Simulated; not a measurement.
# 2H-TiCl2 monolayer in a perpendicular field, part 3 of 3

What dipole does a perpendicular field induce in the 2H-TiCl2 monolayer, and does the gap follow? A positive field points along +c.

Plane-wave DFT, PBE-D3(BJ), built-in PAW (the session's first sound run).

So far, gap along the path (eV): step 3 (single point, field 0) 0.917; step 5 (field -0.05 V/Å) 0.917; step 6 (field 0.1 V/Å) 0.917; step 7 (field 0.2 V/Å) 0.917; step 8 (field 0.3 V/Å) 0.916.

## (10) Same geometry, cutoff 420 eV, functional LDA

This step: plane-wave DFT, LDA, built-in PAW.

The geometry is kept and the functional is LDA; other changes against the main runs: SCF threshold 1.0e-10 → 1.0e-09 eV, k-mesh 18×18×1 → 6×6×1 and no dispersion term, which doesn't act on the electrons.

File input.yaml:

```yaml
crystal:
  lattice:
    - [3.2384163018, 0.0, 0.0]
    - [-1.6192081509, 2.8045507854, 0.0]
    - [0.0, 0.0, 21.1715265034]
  atoms:
    - { symbol: Cl, position: [0.3333333333, 0.6666666667, 0.4250992482] }
    - { symbol: Ti, position: [0.0, 0.0, 0.5] }
    - { symbol: Cl, position: [0.3333333333, 0.6666666667, 0.5749007518] }
kpoints:
  mp_grid: { grid: [6, 6, 1] }
hamiltonian:
  xc: lda
scf:
  occupations: { method: fermi_dirac, width: 0.05 }
  convergence: { dr2_threshold: 1.0e-09 }
efield:
  axis: 3
  dipole_correction: true
  ramp_position: 0.97
  ramp_width: 0.06
  amplitude: 0.1
output:
  write_potential: true
  write_density: true
  volumetric_format: npy
```

Command:

```
$ dft run input.yaml --threads 2 --pin off --max-ram 3072MiB --backend cpu --events-out ev --progress --plain --runs-dir out
```

Numbers of over 12 decimals in the logs are rounded to 6 here.

The program printed:

```text
[...]
Crystal: 3 atoms, lattice volume = 192.286 Å³
Basis set: ecut = 420 eV, 3815 PW (Γ)
Bands: 17, of which v1, the nominal top of the filled ones, is band 13 counted from 1 (12 counted from 0)
Symmetry: 6 space group operations
k-points: 7 of 36 (time reversal used)
[...]
SCF iter   1: F=—  HF=-4543.779567 eV  |F-HF|=—  |Δ(HF+E_count)|=         —  Δρ=1.77e-2  dr2=1.69e0  ethr=3.10e-3  p=0.026 e·Å  D=2.44e-2 V/Å  ΔV_dip=-0.52 eV  dr2_dipole=7.81e-5  V_vac-E_F(+/−)=6.57/5.20 eV  ⟨swp⟩=8.1  Hψ=747  notcnv=0
[...]
SCF iter  11: F=-4543.309270 eV  HF=-4543.309270 eV  |F-HF|=2.46e-11  |Δ(HF+E_count)|=   2.28e-9  Δρ=3.50e-7  dr2=1.12e-10  ethr=3.85e-12  p=0.023 e·Å  D=2.20e-2 V/Å  ΔV_dip=-0.47 eV  dr2_dipole=2.57e-12  V_vac-E_F(+/−)=4.71/3.29 eV  ⟨swp⟩=2.4  Hψ=415  notcnv=0
SCF 1 converged in 11 iterations: F = -4543.309270 eV  dr2 = 1.12e-10
[...]
SCF converged after 11 iterations
Free energy (F): -4543.309270 eV
[...]
Internal energy: -4543.309251 eV  (E = F + TS)
E sigma→0 (E₀):  -4543.309260 eV
Entropy (-TS):   -0.000019 eV (-0.006 meV/atom)
Fermi energy:    -0.109140 eV
Dipole field:    D = 0.022028 V/Å  (p = 0.023408 e·Å, saw-weighted, corrected)
Work function:   not extracted (applied field tilts the vacuum); planar V_es + V_field profile in the machine report
[...]
--- Band table (eV; the first three rows and the last of 7) ---
  k-point 0: bands = [... 9 lower, -4.5535, -4.1676, -4.1676, -0.8074, 0.4805, 0.4805, 0.7045, 0.7045]
  k-point 1: bands = [... 9 lower, -4.8609, -4.5902, -4.5154, -0.9468, 0.4093, 0.5859, 0.7392, 1.0174]
  k-point 2: bands = [... 9 lower, -5.1331, -5.0914, -4.6888, -1.3784, 0.8792, 1.0018, 1.1563, 1.4492]
  k-point 6: bands = [... 9 lower, -6.4477, -6.2459, -5.1413, -0.5467, 0.7585, 1.1915, 1.5766, 1.9613]
```

Elapsed: 0.99 s, on 2 threads of Intel Xeon 6975P-C (Granite Rapids), shared host; peak memory 0.5 GiB; 1.8 s of CPU time.

This step gave:

* dipole along the normal: 0.02341 e·Å

The dipole is 0.0234 e·Å.

## (11) Same geometry, cutoff 420 eV, functional LDA (run 2)

The same run in the opposite field.

input.yaml: that of step 10 with these lines changed.

```diff
@@ -21,3 +21,3 @@
   ramp_width: 0.06
-  amplitude: 0.1
+  amplitude: -0.1
 output:
```

The program printed:

```text
[...]
Crystal: 3 atoms, lattice volume = 192.286 Å³
Basis set: ecut = 420 eV, 3815 PW (Γ)
Bands: 17, of which v1, the nominal top of the filled ones, is band 13 counted from 1 (12 counted from 0)
Symmetry: 6 space group operations
k-points: 7 of 36 (time reversal used)
[...]
--- Band table (eV; the first three rows and the last of 7) ---
  k-point 0: bands = [... 9 lower, -4.5535, -4.1676, -4.1676, -0.8074, 0.4805, 0.4805, 0.7045, 0.7045]
  k-point 1: bands = [... 9 lower, -4.8609, -4.5902, -4.5154, -0.9468, 0.4093, 0.5859, 0.7392, 1.0174]
  k-point 2: bands = [... 9 lower, -5.1331, -5.0914, -4.6888, -1.3784, 0.8792, 1.0018, 1.1563, 1.4492]
  k-point 6: bands = [... 9 lower, -6.4477, -6.2459, -5.1413, -0.5467, 0.7585, 1.1915, 1.5766, 1.9613]
[key lines of the parts left out:]
SCF converged after 11 iterations
Free energy (F): -4543.309270 eV
Fermi energy:    -0.109142 eV
Dipole field:    D = -0.022027 V/Å  (p = -0.023407 e·Å, saw-weighted, corrected)
```

Wall time 1.1 s (2 threads); peak memory 0.49 GiB.

The dipole is -0.0234 e·Å.

## (12) Response at this level

This step: plane-wave DFT, LDA, built-in PAW; response to a field along the normal, atoms held.

The two signs of the field give the slope at this level.

This step gave:

```
equivalent conductor thickness p/(ε₀AE) : 4.664 Å
```

The induced dipole is that of a conductor 4.66 Å thick.

## (13) Same geometry, cutoff 420 eV, functional PBE

This step: plane-wave DFT, PBE, built-in PAW.

The geometry is kept and the functional is PBE; other changes against the main runs: SCF threshold 1.0e-10 → 1.0e-09 eV, k-mesh 18×18×1 → 6×6×1 and no dispersion term, which doesn't act on the electrons.

input.yaml: that of step 11 with these lines changed.

```diff
@@ -12,3 +12,3 @@
 hamiltonian:
-  xc: lda
+  xc: pbe
 scf:
@@ -21,3 +21,3 @@
   ramp_width: 0.06
-  amplitude: -0.1
+  amplitude: 0.1
 output:
```

The program printed:

```text
[...]
Crystal: 3 atoms, lattice volume = 192.286 Å³
Basis set: ecut = 420 eV, 3815 PW (Γ)
Bands: 17, of which v1, the nominal top of the filled ones, is band 13 counted from 1 (12 counted from 0)
Symmetry: 6 space group operations
k-points: 7 of 36 (time reversal used)
[...]
--- Band table (eV; the first three rows and the last of 7) ---
  k-point 0: bands = [... 9 lower, -4.3501, -3.9669, -3.9669, -0.5540, 0.7398, 0.7398, 1.0329, 1.0329]
  k-point 1: bands = [... 9 lower, -4.6603, -4.3894, -4.3055, -0.6909, 0.6737, 0.8505, 1.0793, 1.3366]
  k-point 2: bands = [... 9 lower, -4.9265, -4.8695, -4.4915, -1.1124, 1.1340, 1.2699, 1.4932, 1.7587]
  k-point 6: bands = [... 9 lower, -6.2437, -6.0142, -4.9328, -0.2927, 0.9968, 1.5215, 1.8378, 2.2800]
[key lines of the parts left out:]
SCF converged after 11 iterations
Free energy (F): -4663.232705 eV
Fermi energy:    0.150720 eV
Dipole field:    D = 0.021945 V/Å  (p = 0.023320 e·Å, saw-weighted, corrected)
```

Run time: 1.1 s. Hardware: 2 threads; peak memory 0.51 GiB.

The dipole is 0.0233 e·Å.

## (14) Same geometry, cutoff 420 eV, functional PBE (run 2)

The same run in the opposite field.

input.yaml: that of step 13 with these lines changed.

```diff
@@ -21,3 +21,3 @@
   ramp_width: 0.06
-  amplitude: 0.1
+  amplitude: -0.1
 output:
```

The program printed:

```text
[...]
Crystal: 3 atoms, lattice volume = 192.286 Å³
Basis set: ecut = 420 eV, 3815 PW (Γ)
Bands: 17, of which v1, the nominal top of the filled ones, is band 13 counted from 1 (12 counted from 0)
Symmetry: 6 space group operations
k-points: 7 of 36 (time reversal used)
[...]
--- Band table (eV; the first three rows and the last of 7) ---
  k-point 0: bands = [... 9 lower, -4.3501, -3.9669, -3.9669, -0.5540, 0.7398, 0.7398, 1.0329, 1.0329]
  k-point 1: bands = [... 9 lower, -4.6603, -4.3894, -4.3055, -0.6909, 0.6737, 0.8505, 1.0793, 1.3366]
  k-point 2: bands = [... 9 lower, -4.9265, -4.8695, -4.4915, -1.1124, 1.1340, 1.2699, 1.4932, 1.7587]
  k-point 6: bands = [... 9 lower, -6.2437, -6.0142, -4.9328, -0.2927, 0.9968, 1.5215, 1.8378, 2.2800]
[key lines of the parts left out:]
SCF converged after 11 iterations
Free energy (F): -4663.232705 eV
Fermi energy:    0.150720 eV
Dipole field:    D = -0.021945 V/Å  (p = -0.023319 e·Å, saw-weighted, corrected)
```

Run time: 1 s. Hardware: 2 threads; peak memory 0.51 GiB; 1.8 s of CPU time.

The dipole is -0.0233 e·Å.

## (15) Response at this level

This step: plane-wave DFT, PBE, built-in PAW; response to a field along the normal, atoms held.

The induced dipole is that of a conductor 4.65 Å thick.

## (16) Same geometry, cutoff 500 eV, functional r2SCAN

This step: plane-wave DFT, r2SCAN, built-in PAW.

The geometry is kept and the functional is r2SCAN; other changes against the main runs: SCF threshold 1.0e-10 → 1.0e-09 eV, cutoff 420 → 500, k-mesh 18×18×1 → 6×6×1 and no dispersion term, which doesn't act on the electrons.

input.yaml: that of step 14 with these lines changed.

```diff
@@ -12,3 +12,3 @@
 hamiltonian:
-  xc: pbe
+  xc: r2scan
 scf:
@@ -21,3 +21,3 @@
   ramp_width: 0.06
-  amplitude: -0.1
+  amplitude: 0.1
 output:
```

The program printed:

```text
[...]
Crystal: 3 atoms, lattice volume = 192.286 Å³
Basis set: ecut = 500 eV, 4883 PW (Γ), exchange–correlation on 96×96×640 points (64 copies of the dense FFT grid, shifted against one another)
Bands: 17, of which v1, the nominal top of the filled ones, is band 13 counted from 1 (12 counted from 0)
Symmetry: 6 space group operations
k-points: 7 of 36 (time reversal used)
[...]
--- Band table (eV; the first three rows and the last of 7) ---
  k-point 0: bands = [... 9 lower, -4.7305, -4.3307, -4.3307, -0.6768, 0.7112, 0.7112, 1.1557, 1.1557]
  k-point 1: bands = [... 9 lower, -5.0452, -4.7758, -4.6720, -0.8310, 0.6544, 0.8278, 1.2289, 1.4609]
  k-point 2: bands = [... 9 lower, -5.3255, -5.2460, -4.8887, -1.2591, 1.0898, 1.2589, 1.6592, 1.8876]
  k-point 6: bands = [... 9 lower, -6.6692, -6.4333, -5.3265, -0.4250, 0.8955, 1.6470, 1.8616, 2.4535]
[key lines of the parts left out:]
SCF converged after 10 iterations
Free energy (F): -4676.742723 eV
Fermi energy:    0.074063 eV
Dipole field:    D = 0.021598 V/Å  (p = 0.022951 e·Å, saw-weighted, corrected)
```

Elapsed: 2.9 s, on 2 threads; peak memory 0.8 GiB.

The dipole is 0.0230 e·Å.

## (17) Same geometry, cutoff 500 eV, functional r2SCAN (run 2)

The same run in the opposite field.

input.yaml: that of step 16 with these lines changed.

```diff
@@ -21,3 +21,3 @@
   ramp_width: 0.06
-  amplitude: 0.1
+  amplitude: -0.1
 output:
```

The program printed:

```text
[...]
Crystal: 3 atoms, lattice volume = 192.286 Å³
Basis set: ecut = 500 eV, 4883 PW (Γ), exchange–correlation on 96×96×640 points (64 copies of the dense FFT grid, shifted against one another)
Bands: 17, of which v1, the nominal top of the filled ones, is band 13 counted from 1 (12 counted from 0)
Symmetry: 6 space group operations
k-points: 7 of 36 (time reversal used)
[...]
--- Band table (eV; the first three rows and the last of 7) ---
  k-point 0: bands = [... 9 lower, -4.7305, -4.3307, -4.3307, -0.6768, 0.7112, 0.7112, 1.1557, 1.1557]
  k-point 1: bands = [... 9 lower, -5.0452, -4.7758, -4.6720, -0.8310, 0.6544, 0.8278, 1.2289, 1.4609]
  k-point 2: bands = [... 9 lower, -5.3255, -5.2460, -4.8887, -1.2591, 1.0898, 1.2589, 1.6592, 1.8876]
  k-point 6: bands = [... 9 lower, -6.6692, -6.4333, -5.3265, -0.4250, 0.8955, 1.6470, 1.8616, 2.4535]
[key lines of the parts left out:]
SCF converged after 10 iterations
Free energy (F): -4676.742723 eV
Fermi energy:    0.074063 eV
Dipole field:    D = -0.021598 V/Å  (p = -0.022951 e·Å, saw-weighted, corrected)
```

The job ended after 2.9 s (2 threads; peak memory 0.79 GiB).

The dipole is -0.0230 e·Å.

## (18) Response at this level

This step: plane-wave DFT, r2SCAN, built-in PAW; response to a field along the normal, atoms held.

The induced dipole is that of a conductor 4.57 Å thick.

## (19) Same geometry, cutoff 420 eV, functional HSE06

This step: plane-wave DFT, HSE06, built-in PAW.

The geometry is kept and the functional is HSE06; other changes against the main runs: SCF threshold 1.0e-10 → 1.0e-09 eV, k-mesh 18×18×1 → 6×6×1 and no dispersion term, which doesn't act on the electrons.

input.yaml: that of step 17 with these lines changed.

```diff
@@ -12,3 +12,3 @@
 hamiltonian:
-  xc: r2scan
+  xc: hse06
 scf:
@@ -21,3 +21,3 @@
   ramp_width: 0.06
-  amplitude: -0.1
+  amplitude: 0.1
 output:
```

The program printed:

```text
[...]
Crystal: 3 atoms, lattice volume = 192.286 Å³
Basis set: ecut = 420 eV, 3815 PW (Γ)
Bands: 17, of which v1, the nominal top of the filled ones, is band 13 counted from 1 (12 counted from 0)
Symmetry: 6 space group operations
k-points: 7 of 36 (time reversal used)
[...]
k-point 0: bands = [... 9 lower, -5.3160, -4.8466, -4.8466, -1.0090, 1.0220, 1.0220]
  k-point 1: bands = [... 9 lower, -5.6541, -5.3629, -5.2109, -1.1639, 0.9085, 1.1602]
  k-point 2: bands = [... 9 lower, -5.9290, -5.8272, -5.4826, -1.6196, 1.3581, 1.6607]
  k-point 6: bands = [... 9 lower, -7.4093, -7.1496, -5.9168, -0.5838, 1.0199, 2.2591]
  guard bands above this table: 2 of the run's 17 bands. The solve was not asked for them (output.publish_guard_bands: true or output.eigenvalues: true publishes all)
[key lines of the parts left out:]
Free energy (F): -4664.093670 eV
Fermi energy:    0.117772 eV
Dipole field:    D = 0.021561 V/Å  (p = 0.022911 e·Å, saw-weighted, corrected)
```

It took 15 s on 2 threads; peak memory 2 GiB; 29 s of CPU time.

The dipole is 0.0229 e·Å.

## (20) Same geometry, cutoff 420 eV, functional HSE06 (run 2)

The same run in the opposite field.

input.yaml: that of step 19 with these lines changed.

```diff
@@ -21,3 +21,3 @@
   ramp_width: 0.06
-  amplitude: 0.1
+  amplitude: -0.1
 output:
```

The program printed:

```text
[...]
Crystal: 3 atoms, lattice volume = 192.286 Å³
Basis set: ecut = 420 eV, 3815 PW (Γ)
Bands: 17, of which v1, the nominal top of the filled ones, is band 13 counted from 1 (12 counted from 0)
Symmetry: 6 space group operations
k-points: 7 of 36 (time reversal used)
[...]
--- Band table (eV; the first three rows and the last of 7) ---
  k-point 0: bands = [... 9 lower, -5.3160, -4.8466, -4.8466, -1.0090, 1.0220, 1.0220]
  k-point 1: bands = [... 9 lower, -5.6541, -5.3629, -5.2109, -1.1639, 0.9085, 1.1602]
  k-point 2: bands = [... 9 lower, -5.9290, -5.8272, -5.4826, -1.6196, 1.3581, 1.6607]
  k-point 6: bands = [... 9 lower, -7.4093, -7.1496, -5.9168, -0.5838, 1.0199, 2.2591]
[...]
[key lines of the parts left out:]
Free energy (F): -4664.093670 eV
Fermi energy:    0.117773 eV
Dipole field:    D = -0.021560 V/Å  (p = -0.022911 e·Å, saw-weighted, corrected)
```

It took 15 s on 2 threads; peak memory 2 GiB; 30 s of CPU time.

The dipole is -0.0229 e·Å.

## (21) The series together

Times are for 2 threads of Intel Xeon 6975P-C (Granite Rapids), shared host. The runs compared:

```tsv
no.	functional	field	dipole along the normal (e·Å)	time	memory (GiB)
1	lda	0.1 V/Å	0.02341	0.99 s	0.50
2	lda	-0.1 V/Å	-0.02341	1.1 s	0.49
3	pbe	0.1 V/Å	0.02332	1.1 s	0.51
4	pbe	-0.1 V/Å	-0.02332	1 s	0.51
5	r2scan	0.1 V/Å	0.02295	2.9 s	0.80
6	r2scan	-0.1 V/Å	-0.02295	2.9 s	0.79
7	hse06	0.1 V/Å	0.02291	15 s	2.0
8	hse06	-0.1 V/Å	-0.02291	15 s	2.0
```

## (22) Response at this level

This step: plane-wave DFT, HSE06, built-in PAW; response to a field along the normal, atoms held.

The induced dipole is that of a conductor 4.56 Å thick.

## (23) Varying the input

This step: plane-wave DFT, PBE-D3(BJ), built-in PAW.

An input spoilt on purpose, to show how the run answers: it repeats the earlier run at 0.05 V/Å with basis.ecutwfc to 30 meV, and scf.max_iter set to 75.

input.yaml, the sections that differ from step 20:

```yaml
kpoints:
  mp_grid: { grid: [18, 18, 1] }
  band_path:
    path: [[0, 0, 0], [0.5, 0, 0], [0.33333333, 0.33333333, 0], [0, 0, 0]]
    npoints: 16
hamiltonian:
  xc: pbe
  dispersion: d3bj
scf:
  occupations: { method: fermi_dirac, width: 0.05 }
  convergence: { dr2_threshold: 1.0e-10 }
  max_iter: 75
efield:
  axis: 3
  dipole_correction: true
  ramp_position: 0.97
  ramp_width: 0.06
  amplitude: 0.05
basis:
  ecutwfc: "30 meV"
# crystal, output: as in step 20
```

The program printed:

```text
Error: inconsistent input (basis.ecutwfc, kpoints): the smallest per-k basis holds n_pw = 0 plane waves (k-point 1, counted from 0 among those solved) but the deck needs at least 14 band(s) per channel, and no run solves more bands than the smallest per-k basis has plane waves; raise basis.ecutwfc until the smallest per-k basis, which caps the automatic band count, holds at least 14 plane waves
```

Wall time 0.04 s (2 threads); peak memory 0.14 GiB.

The program refused the input before any cycle.

The program's message: “Error: inconsistent input (basis.ecutwfc, kpoints): the smallest per-k basis holds n_pw = 0 plane waves (k-point 1, counted from 0 among those solved) but the deck needs at least 14 band(s) per channe …”

The fault put into the input: a cutoff in the wrong unit.

## (24) A changed input

Another changed input: it repeats the earlier run at 0.05 V/Å with efield.dipole_correction from true to false.

input.yaml: that of step 23 with these lines changed.

```diff
@@ -20,6 +20,5 @@
   convergence: { dr2_threshold: 1.0e-10 }
-  max_iter: 75
 efield:
   axis: 3
-  dipole_correction: true
+  dipole_correction: false
   ramp_position: 0.97
@@ -31,3 +30 @@
   volumetric_format: npy
-basis:
-  ecutwfc: "30 meV"
```

The program printed:

```text
[...]
Crystal: 3 atoms, lattice volume = 192.286 Å³
Basis set: ecut = 420 eV, 3815 PW (Γ)
Bands: 17, of which v1, the nominal top of the filled ones, is band 13 counted from 1 (12 counted from 0)
Symmetry: 6 space group operations
k-points: 37 of 324 (time reversal used)
[...]
SCF iter   1: F=—  HF=-4663.980276 eV  |F-HF|=—  |Δ(HF+E_count)|=         —  Δρ=2.97e-3  dr2=2.25e-2  ethr=1.77e-3  p=0.000 e·Å  V_vac-E_F(+/−)=4.38/3.42 eV  ⟨swp⟩=8.4  Hψ=3993  notcnv=0
[...]
SCF iter  10: F=-4663.979471 eV  HF=-4663.979471 eV  |F-HF|=1.14e-10  |Δ(HF+E_count)|=   1.34e-9  Δρ=1.75e-7  dr2=4.81e-11  ethr=1.00e-12  p=0.015 e·Å  V_vac-E_F(+/−)=4.25/3.31 eV  ⟨swp⟩=4.0  Hψ=2198  notcnv=0
SCF 1 converged in 10 iterations: F = -4663.979471 eV  dr2 = 4.81e-11
[...]
SCF converged after 10 iterations
Free energy (F): -4663.979471 eV
[...]
Internal energy: -4663.979462 eV  (E = F + TS)
E sigma→0 (E₀):  -4663.979466 eV
Entropy (-TS):   -0.000009 eV (-0.003 meV/atom)
Fermi energy:    0.110044 eV
Dipole field:    D = 0.014061 V/Å  (p = 0.014942 e·Å, saw-weighted)
Work function:   not extracted (applied field tilts the vacuum); planar V_es + V_field profile in the machine report
[...]
--- Band table (eV; the first three rows and the last of 37) ---
  k-point 0: bands = [... 9 lower, -4.3507, -3.9681, -3.9681, -0.5544, 0.7378, 0.7378, 1.0322, 1.0322]
  k-point 1: bands = [... 9 lower, -4.3544, -4.0683, -4.0123, -0.5621, 0.7124, 0.7476, 1.0253, 1.0731]
  k-point 2: bands = [... 9 lower, -4.3663, -4.3365, -4.1344, -0.5992, 0.6686, 0.7813, 1.0285, 1.1839]
  k-point 36: bands = [... 9 lower, -6.2443, -6.0151, -4.9337, -0.2948, 0.9965, 1.5209, 1.8356, 2.2793]
```

Wall time 4.9 s (2 threads); peak memory 0.63 GiB.

```tsv
quantity	this run	earlier run	difference
dipole along the normal (e·Å)	0.01494	0.01166	0.0033
gap along the path (eV)	0.9173	0.9174	-3.0e-5
smallest direct gap along the path (eV)	1.257	1.257	-2.0e-5
```

With the dipole correction off, the periodic images add a field of their own to the typed one.

What moves beyond 0.01 in its unit (for the dipole 0.5 % and 5e-5 e·Å): dipole along the normal (+0.00328 e·Å).

These numbers are not those of the isolated slab.

## (25) Outcome

* gap without field: 0.917 eV
* ionisation energy, upper face: 4.21 eV
* electron affinity, upper face: 3.29 eV
* equivalent conductor thickness, atoms held: 4.65 Å
* equivalent conductor thickness, LDA: 4.66 Å
* equivalent conductor thickness, PBE: 4.65 Å
* equivalent conductor thickness, r2SCAN: 4.57 Å
* equivalent conductor thickness, HSE06: 4.56 Å

**Reading.** The induced dipole equals that of a perfect conductor 4.65 Å thick, while the outer atoms lie 3.17 Å apart; an out-of-plane ε follows only once a thickness t is chosen, by 1 − 1/ε = 4.65 Å / t. The gap stays within 0.01 eV of 0.92 eV over the fields run, up to 0.3 V/Å in size. Across the functionals the thickness runs from 4.56 to 4.66 Å; those runs use a coarser k-mesh, so they are to be compared with each other. Semilocal functionals give gaps that are too small, and excitons are not included.

[Logs are printed without paths, hosts, clocks, repeated set-up lines and the standing remarks that a program may print on its own settings, such as how far it seeks lower states.]

[Hosts, paths, dates, database ids (printed as entryN), source tags and the programs' standing remarks are cut or masked in the printed files.]

[Maps of the electrostatic potential energy from the program leave out the sawtooth potential of an applied field or a dipole correction, so their vacuum need not be flat; planar profiles and work functions include it.]
